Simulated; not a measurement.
## Dielectric response of CaF2 (110) films: cost of one run

Plane-wave DFT, PBEsol, built-in PAW. The cell holds 27 atoms.

input.yaml reads:

```yaml
crystal:
  lattice:
    - [3.86080303, 0.0, 0.0]
    - [0.0, 5.46, 0.0]
    - [0.0, 0.0, 33.4432121011]
  atoms:
    - { symbol: Ca, position: [0.5, 0.5, 0.2773714782] }
    - { symbol: F, position: [0.0, 0.7358242626, 0.2721329288] }
    - { symbol: F, position: [0.0, 0.2641757374, 0.2721329288] }
[... 18 atom lines left out ...]
    - { symbol: Ca, position: [0.0, 0.0, 0.6734948543] }
    - { symbol: F, position: [0.5, 0.2478070808, 0.6701742442] }
    - { symbol: F, position: [0.5, 0.7521929192, 0.6701742442] }
    - { symbol: Ca, position: [0.5, 0.5, 0.7226285216] }
    - { symbol: F, position: [0.0, 0.7358242626, 0.7278670712] }
    - { symbol: F, position: [0.0, 0.2641757374, 0.7278670712] }
kpoints:
  mp_grid: { grid: [8, 6, 1] }
hamiltonian:
  xc: pbesol
scf:
  occupations: { method: fixed }
  convergence: { dr2_threshold: 1.0e-10 }
efield:
  axis: 3
  dipole_correction: true
  ramp_position: 0.97
  ramp_width: 0.06
  amplitude: -0.05
relax:
  f_tol: 0.0006
  max_steps: 70
output:
  write_potential: true
  write_density: true
  volumetric_format: npy
```

Launch:

```console
dft run input.yaml --threads 4 --pin off --max-ram 12288MiB --backend cpu --events-out ev --progress --plain --runs-dir out
```

The cutoff in use is 420 eV. For reference, a run of the same kind (18 atoms, 20 k-points, 90 bands and 11,391 plane waves; 60 SCF cycles) took 3.6 min and 1.7 GiB on the same hardware.

Q: Estimate wall time and peak memory on 4 threads of Arm Neoverse V2, shared host.

A cutoff of 420 eV is a sphere of radius 10.5 Å⁻¹, so a cell of 705 Å³ holds about V·G³/6π² = 13,778 plane waves. At two electrons a band, the 216 electrons need 108 bands, and 27 more are carried. Symmetry cuts the 8×6×1 mesh from 48 to 20 points. The run has 20 k-points, 135 bands and 13,813 plane waves. Taking the work of a cycle as k-points × spins × bands × plane waves, that is 1.8 times the reference, or 6.5 min at the reference's 60 cycles. The run needed 37 SCF cycles over 5 ionic steps, which makes it about 4 min. One copy of the wavefunctions takes 0.56 GiB at 16 bytes a coefficient, against 0.31 GiB in the reference; grids, projectors and work arrays come on top. Measured: about 3.6 min, with a peak of 2.5 GiB. The estimate holds within 25 %.

[Logs are printed without paths, hosts, clocks, repeated set-up lines and the standing remarks that a program may print on its own settings, such as how far it seeks lower states.]

[Hosts, paths, dates, database ids (printed as entryN), source tags and the programs' standing remarks are cut or masked in the printed files.]

[Maps of the electrostatic potential energy from the program leave out the sawtooth potential of an applied field or a dipole correction, so their vacuum need not be flat; planar profiles and work functions include it.]
